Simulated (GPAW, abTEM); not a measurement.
## WSe2 monolayer, Re on a W site: independent atoms against a DFT potential

Question: image and diffraction simulations usually add up neutral spherical atoms. How large is the error for a WSe2 monolayer, Re on a W site, in scanning-probe images and phase-contrast images?

The sheet lies in the middle of a cell with vacuum above and below. All numbers are calculated.

## Step 1: Relax the structure

The density hangs on the geometry, so the atoms are relaxed first, from slightly displaced sites so that no symmetry traps them, in the host's fixed cell.

Settings: GPAW 26.7.0, PBE, 400 eV, 1×1×1 k-points, Fermi–Dirac width 0.05 eV, spin-polarised, BFGS to 0.05 eV/Å.

```console
$ OMP_NUM_THREADS=1 mpirun -n 4 gpaw python run.py > gpaw.log
```

```text
BFGS:    0     -240.228028        1.120574
BFGS:    1     -240.377270        0.644256
BFGS:    2     -240.506287        0.313151
BFGS:    3     -240.519613        0.235617
...
BFGS:    9     -240.551221        0.069466
BFGS:   10     -240.551860        0.055777
BFGS:   11     -240.552375        0.043036
cell  9.9600 11.5008 12.5600  90.00 90.00 90.00
```

After 11 steps the energy has changed by -0.324 eV; the last force printed is 0.043 eV/Å. It took 26 min on 4 cores of Arm Neoverse N1 (shared host), peak memory 2 GiB.

Shortest distances after relaxation: Re–Se 2.511 Å, Se–W 2.537 Å, W–W 3.268 Å, Se–Se 3.279 Å.

## Step 2: The all-electron density

Fast electrons feel the potential of the nuclei and of all the electrons, so the PAW density is rebuilt with its core regions. Subtracting spherical free atoms from the same code cancels the cores and leaves the deformation density Δρ, the part due to bonding.

Settings: PBE, 500 eV, 2×1×1 k-points, Fermi–Dirac width 0.05 eV, spin-polarised; supercell of 36 atoms.

```console
$ OMP_NUM_THREADS=1 mpirun -n 4 gpaw python run.py > gpaw.log
```

```text
|iter:   1|       0s | -242.725775 | +0.05 |       |  +3.5983|
|iter:   2|      53s | -242.802288 | -1.27 | -1.14 |  +3.4231|
|iter:   3|     107s | -247.192009 | -0.74 | -1.18 |  +1.6405|
...
|iter:  17|     860s | -240.752367c| -6.86 | -4.47c|  +0.0025|
|iter:  18|     912s | -240.752343c| -7.07 | -4.63c|  +0.0013|
|iter:  19|     978s | -240.752358c| -7.42c| -4.63c|  +0.0014|
```

```text
grid (108, 120, 140)  electrons 1705.000  moved by bonding 7.903 e
deformation density beyond 0.5 A of the nuclei: max 0.298, min -0.165 e/A^3
```

Deformation density in a plane through the shortest contact of the Re atom at the origin, in 0.01 e/Å³ (clipped at ±99); x from -1.6 to 4.1 Å, y from 2.4 down to -2.4 Å:

```text
 -1  -1   0   2   .   .   .  -3   4   3   2   3   3   1  -1  -2
 -1  -1  -1   0  -3  -7 -12  -2   3   3   2   2   2   0  -1  -1
 -1  -1   1   5   8   5   0  -1   0   1   2   3   1  -1  -1  -1
 -1   0   2   5   8   8   4   0  -1   0   4   4   1  -1  -2  -2
  0   1   3   7  -3  -4  -1   0   1  -1  -2  -1  -2  -3  -3  -2
  0  -1   0  25   .  -1   1   2   5  -5 -10   .  -5  -4  -3  -2
 -1  -5 -13  -9   .   . -13   4  11  -3   .   .   1   0  -2  -1
  0  -2  -3  13   .  25   9   5   9   1  -3   .   9   5   0  -1
  1   1   0  -4 -13   3   4   3   3   1   1   6   7   3   0   0
  2   2   0  -3  -5   0   2   1   0  -1  -1   1   1   1   0   0
  2   1   0  -1   0   1   1   0  -1  -1  -1   0   0   0   0   0
  2   0  -1  -1  -1  -1  -1  -1  -1  -1  -1   0   0   0   0   0
  3   0  -1  -2  -2  -2  -1  -1  -1  -1   0   0   0   0   0   0
```

Atoms in or within 0.15 Å of the plane: Se (2.5, 0.0), Re (0.0, 0.0) Å. Dots mark points within about 0.45 Å of a nucleus; large values next to them are atomic features.

Along the shortest contact from the Re atom at the map's origin, Re–Se at 2.51 Å, Δρ is +0.10 e/Å³ at the midpoint and highest, +0.11, 1.38 Å from Re (points within 0.5 Å of a nucleus left out): a bond charge, the mark of covalency. At the midpoints of other shortest contacts it is +0.10 (W–Se, 2.54 Å), +0.03 (W–W, 3.27 Å), -0.01 (Se–Se, 3.28 Å) and +0.02 (W–Re, 3.29 Å) e/Å³. Point values carry grid noise of about 0.01 e/Å³. The moments given at the start die out. The run needed 19 iterations, 20 min.

Atoms whose charge stands out: Re36 +0.021, Se22 -0.029, Se23 -0.029, Se17 -0.033, Se24 -0.033, Se25 -0.036 e; averages by element: W +0.101, Se -0.047, Re +0.021 e.

## Step 3: Scanning probe: integrated centre of mass and ABF

The integrated centre-of-mass signal follows the projected potential of a thin sample, so it responds to any shift of charge; annular bright field is given beside it. The probe is focused on the sheet.

Settings: abTEM 1.0.9, 60 kV, 2×1×1 cells, grid 144×83, 14 slices, atoms at rest, semi-angle 25 mrad, ABF 12–25 mrad, Gaussian source blur σ = 0.35 Å; iCOM in arbitrary units. Columns, named by their atoms per repeat: Re (3.32, 5.72), Se2_1st (3.32, 3.84), W_2nd (4.99, 2.89), Se2_3rd (6.64, 3.83), W_far (0.00, 11.50), Se2_far (8.30, 0.96), void (0.00, 7.76) Å; 'void' is a point in the widest open channel, away from the defect; 1st, 2nd and so on count shells round it.

| column | iCOM − void, atoms | bonded | change (%) | ABF, atoms (%) | bonded (%) |
| --- | --- | --- | --- | --- | --- |
| Re | 0.0268 | 0.0267 | -0.3 | 69.73 | 69.73 |
| Se2_1st | 0.0353 | 0.0348 | -1.4 | 68.42 | 68.44 |
| W_2nd | 0.0268 | 0.0267 | -0.3 | 70.05 | 70.04 |
| Se2_3rd | 0.0355 | 0.0348 | -1.8 | 68.33 | 68.36 |
| W_far | 0.0268 | 0.0266 | -0.7 | 70.18 | 70.17 |
| Se2_far | 0.0351 | 0.0344 | -2.0 | 68.82 | 68.85 |

Against the void, Se2_far changes by -2.0 % and W_2nd by -0.3 %. Screening by site charges alone doesn't account for these signs and sizes; the redistribution between atoms, bonds and voids matters as well. At these points the largest ABF change is 0.031 % of the beam. Time: 31 s.

## Step 4: Phase-contrast images through focus

Defocus sets how strongly, and with which sign, the lens passes each spatial frequency; bonding changes the potential mostly at the lowest ones. Defocus counts from the exit plane, 5.9 Å below the sheet's middle.

Settings: abTEM 1.0.9, 60 kV, 1×1×1 cells, grid 125×144, 14 slices, atoms at rest, Cs 2 μm, focal spread 20 Å, aperture 35 mrad; positive defocus is underfocus. Intensity relative to vacuum, independent atoms / with bonding. Columns, named by their atoms per repeat: Re (3.32, 5.72), Se2_1st (3.32, 3.84), W_2nd (4.99, 2.89), Se2_3rd (6.64, 3.83), W_far (0.00, 11.50), Se2_far (8.30, 0.96), void (0.00, 7.76) Å; 'void' is a point in the widest open channel, away from the defect; 1st, 2nd and so on count shells round it.

| defocus (Å) | Re | Se2_1st | W_2nd | Se2_3rd | W_far | void |
| --- | --- | --- | --- | --- | --- | --- |
| -200 | 0.531 / 0.531 | 0.492 / 0.494 | 0.525 / 0.525 | 0.487 / 0.489 | 0.516 / 0.515 | 0.903 / 0.899 |
| -130 | 1.534 / 1.538 | 1.717 / 1.710 | 1.507 / 1.512 | 1.734 / 1.726 | 1.517 / 1.522 | 1.168 / 1.173 |
| 20 | 0.662 / 0.662 | 0.612 / 0.613 | 0.666 / 0.666 | 0.612 / 0.613 | 0.672 / 0.671 | 0.942 / 0.941 |
| 130 | 0.630 / 0.630 | 0.516 / 0.520 | 0.633 / 0.633 | 0.509 / 0.513 | 0.630 / 0.630 | 1.283 / 1.279 |
| 200 | 1.488 / 1.492 | 1.665 / 1.656 | 1.495 / 1.498 | 1.674 / 1.668 | 1.511 / 1.515 | 1.229 / 1.231 |

The largest change at any listed point, and its share of that image's contrast range (maximum minus minimum): 0.004 (1 %) at -200 Å, 0.009 (1 %) at -130 Å, 0.001 (0 %) at 20 Å, 0.004 (1 %) at 130 Å, 0.009 (1 %) at 200 Å.

## Step 5: Answer

Putting the DFT potential in place of independent atoms changes iCOM column contrast by -2.0 to -0.3 % and phase contrast by up to 1 % of its range. The shortest bond, Re–Se, has Δρ = +0.10 e/Å³ at its midpoint, a covalent bond charge. Limits: the bonding term is static and added to Lobato atoms; no inelastic scattering; a small supercell, so defects interact.

[Outputs are excerpts: Python notices, other lines and further rows are left out; steps that failed or that the build refused (PBEsol, TPSS) are not shown.]

[Logs are printed without paths, hosts, clocks, repeated set-up lines and the standing remarks that a program may print on its own settings, such as how far it seeks lower states.]
